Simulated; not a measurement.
# CaTiO3 (model cell, started as cubic perovskite with Ti in the octahedra), mode at q = (-0.5, -0.5, -0.5) of 208.2i cm⁻¹, pattern of space group no. 140: energy from the parent against largest atomic shift, fitted and tested on a withheld row

System: CaTiO3 (model cell, started as cubic perovskite with Ti in the octahedra), mode at q = (-0.5, -0.5, -0.5) of 208.2i cm⁻¹, pattern of space group no. 140, 2 Ca, 2 Ti and 6 O in the cell. Cell as run: a = 5.433, b = 5.433, c = 5.433 Å, angles 90.0, 60.0, 60.0°, 10 atoms. From the study “What CaTiO3 (model cell, started as cubic perovskite with Ti in the octahedra) distorts into”.

Method: DFT PBEsol, scalar-relativistic, plane waves, PAW; PAW set soft_1. Settings shared by all rows: cutoff 420 eV, 8×8×8 k-mesh. Each path keeps the symmetry of its pattern, so a lower phase may lie along a pattern not tried. The starting cell was built on a prototype and not taken from a measurement, so the phase need not exist.

Results; the value marked ? is withheld:

```
largest atomic shift (Å)  energy from the parent (meV/atom)
                       0                               0.00
                    0.04                              -0.81
                    0.08                              -3.20
                    0.14                              -9.36
                    0.22                             -20.92
                    0.32                                  ?
                    0.45                             -44.78
                     0.6                             -14.22
```

Q: Fit the rows given and predict the energy from the parent at largest atomic shift = 0.32 Å.

**Law.** Measured from the parent, where it is zero, the energy is expanded in even powers of the amplitude, as for a mode whose two signs are alike. In symbols, E = c2 u² + c4 u⁴ + c6 u⁶, with energy from the parent in meV/atom.

**Fit.** Least squares on 6 rows gives c2 = -506.031, c4 = 1549.67 and c6 = -704.856.

```
largest atomic shift (Å)  computed      fit  computed − fit
                    0.04     -0.81   -0.806          -0.004
                    0.08     -3.20   -3.175          -0.025
                    0.14     -9.36   -9.328          -0.032
                    0.22    -20.92  -20.942           0.022
                    0.45    -44.78  -44.778          -0.002
                     0.6    -14.22  -14.220           0.000
```

The quadratic term is negative, so the parent is unstable along this mode; the fit's minimum lies at u = 0.433 Å, 45 meV/atom down.

**Prediction.** At largest atomic shift = 0.32 Å the law predicts -36.325 meV/atom. The computed value is -36.14 meV/atom, 0.185 above the prediction (0.5 % of it). The row lies between fitted rows, so this is an interpolation. The miss is 9.9 times the rms residual of the fit, 0.019.

Wall times in the study that this comes from, which may hold more runs than are used here (PBEsol, CaTiO3, cutoff 420 eV), all on 8 threads of Intel Xeon at 2.70GHz, shared host:

| run | atoms | k-mesh | q-mesh | runs | wall time |
| --- | --- | --- | --- | --- | --- |
| SCF | 5 | 6×6×6 | – | 1 | 0.92 s |
| cell relaxation | 5 | 8×8×8 | – | 2 | 3.1 to 4.8 s each |
| DFPT phonons | 5 | 8×8×8 | – | 1 | 43 s |
| DFPT phonons | 5 | 8×8×8 | 4×4×4 | 1 | 6.2 min |
| SCF | 10 | 8×8×8 | – | 8 | 2.6 to 6 s each |

[Logs are printed without paths, hosts, clocks, repeated set-up lines and the standing remarks that a program may print on its own settings, such as how far it seeks lower states.]

[Hosts, paths, dates, database ids (printed as entryN), source tags and the programs' standing remarks are cut or masked in the printed files.]
